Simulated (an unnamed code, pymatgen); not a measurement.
**Powder pattern of Mg₃ZnBr₂N₂**

```cif
data_sample
_cell_length_a 5.53150
_cell_length_b 3.38546
_cell_length_c 9.18821
_cell_angle_alpha 90.0000
_cell_angle_beta 96.2984
_cell_angle_gamma 90.0000
_space_group_name_H-M_alt 'Pm'
_space_group_IT_number 6
loop_
_space_group_symop_operation_xyz
  'x,y,z'
  'x,-y,z'
loop_
_atom_site_label
_atom_site_type_symbol
_atom_site_fract_x
_atom_site_fract_y
_atom_site_fract_z
_atom_site_occupancy
  Br1 Br 0.53795 0.500000 0.17794 1
  Br2 Br 0.95647 0.000000 0.83140 1
  Zn1 Zn 0.33640 0.500000 0.40939 1
  Mg1 Mg 0.17228 0.000000 0.59685 1
  Mg2 Mg 0.71968 0.500000 0.62528 1
  Mg3 Mg 0.78710 0.000000 0.37623 1
  N1 N 0.00113 0.500000 0.47928 1
  N2 N 0.51529 0.000000 0.52792 1
```

The structure is made up (other elements in a known structure type) and was relaxed with DFT (PBE) in that symmetry; it need not be stable.

Predict the lines for Co Kα1 X-rays, λ = 1.78896 Å, 1° to 40° (lines of intensity 0.5 or more), with no thermal factor.

```
2θ (°)   d (Å)      I     hkl
11.241  9.1328   74.3     001
18.726  5.4981    2.5     100
20.793  4.9568   37.7  1 0 -1
22.593  4.5664    6.2     002
22.944  4.4974  100.0     101
27.833  3.7191   39.2  1 0 -2
30.640  3.3855    2.3     010
31.092  3.3375    3.6     102
32.733  3.1744   56.5     011
34.174  3.0443   16.4     003
36.153  2.8828   55.7     110
37.309  2.7964    1.6  1 0 -3
37.977  2.7491    5.0     200
38.405  2.7196    9.9     012
38.459  2.7159    9.9  2 0 -1
38.623  2.7048   14.4     111
```

The strongest lines are 101 at 22.94°, 001 at 11.24° and 011 at 32.73°. Calculated with pymatgen: kinematic powder X-ray diffraction, neutral independent atoms without anomalous dispersion, Lorentz-polarisation factor of an unpolarised beam without monochromator.

Intensity goes as |F|² × multiplicity × Lorentz-polarisation factor, with F = Σ f exp(−B s²) × Σ exp 2πi(hx + ky + lz) over the elements, s = sin θ/λ (f in electrons):

| hkl | s (Å⁻¹) | Br: f·T × phase sum | Zn: f·T × phase sum | Mg: f·T × phase sum | N: f·T × phase sum | abs F | m | LP | I |
| --- | --- | --- | --- | --- | --- | --- | --- | --- | --- |
| 101 | 0.111 | 31.94 × (0.02-1.95i) | 27.53 × (-0.03-1.00i) | 10.24 × (0.08+0.69i) | 6.01 × (-0.03+0.39i) | 80.4 | 2 | 47.7 | 100.0 |
| 002 | 0.109 | 32.02 × (-1.14-0.07i) | 27.59 × (0.42-0.91i) | 10.27 × (0.36+0.94i) | 6.04 × (1.91+0.09i) | 19.6 | 2 | 49.2 | 6.1 |
| 010 | 0.148 | 30.20 × (0.00) | 26.21 × (-1.00) | 9.55 × (1.00) | 5.42 × (0.00) | 16.7 | 2 | 25.8 | 2.3 |

For 101, |F| is 60 % of what all atoms in phase would give; for 010 it is 13 %.

Q: Which lines appear with neutrons of λ = 1.494 Å between 1° and 40°, and how strong are they (the 25 strongest lines; isotropic B of 1 Å² (Br), 1.13 Å² (Zn), 1.25 Å² (Mg) and 1.61 Å² (N))?

```
2θ (°)   d (Å)      I     hkl
 9.383  9.1328  100.0     001
15.617  5.4981    1.1     100
17.335  4.9568    2.8  1 0 -1
18.830  4.5664    6.0     002
19.122  4.4974    3.8     101
23.174  3.7191    6.6  1 0 -2
25.867  3.3375    1.2     102
27.221  3.1744    5.1     011
28.409  3.0443    5.4     003
30.036  2.8828    0.2     110
30.987  2.7964    0.6  1 0 -3
30.996  2.7956    1.6  1 1 -1
31.534  2.7491    2.3     200
31.885  2.7196    0.8     012
31.930  2.7159    0.2  2 0 -1
32.064  2.7048   15.5     111
33.984  2.5561    0.0     201
34.103  2.5475    0.2     103
34.720  2.5035    0.0  1 1 -2
35.084  2.4784    6.4  2 0 -2
36.637  2.3767   30.9     112
38.195  2.2832    0.5     004
38.537  2.2637    1.3     013
38.804  2.2487    0.8     202
39.780  2.1956    0.0  1 0 -4
```

The strongest lines are 001 at 9.38°, 112 at 36.64° and 111 at 32.06°. These are simulated lines (pymatgen; kinematic powder neutron diffraction, constant wavelength, bound coherent scattering lengths of natural elements, Lorentz factor 1/(sin² θ cos θ), nuclear scattering alone).

Scattering powers: Br Z = 35, b = 6.795 fm, Zn Z = 30, b = 5.68 fm, Mg Z = 12, b = 5.375 fm and N Z = 7, b = 9.36 fm.

Among the lines of one family that both lists hold, without thermal factors and against the in-phase sum, |F| of 001 gains most on going from X-rays to neutrons (I = 74.3 with X-rays, 100.0 with neutrons) and that of 110 loses most (55.7 and 0.2); the two scales and wavelengths differ, so compare d, not 2θ.

Run times and hardware (Mg3ZnBr2N2), all on 4 threads of AMD EPYC 9B45 (Zen 5), shared host:

| program | run | level | atoms | k-mesh | cutoff | wall time |
| --- | --- | --- | --- | --- | --- | --- |
| pymatgen | X-ray powder pattern | – | – | – | – | 0.82 s |
| pymatgen | neutron powder pattern | – | – | – | – | 0.91 s |
| unnamed code | cell relaxation | PBE | 8 | 5×8×4 | 420 eV | 1.8 min |

[Logs are printed without paths, hosts, clocks, repeated set-up lines and the standing remarks that a program may print on its own settings, such as how far it seeks lower states.]

[A formula made up here can match a known compound.]
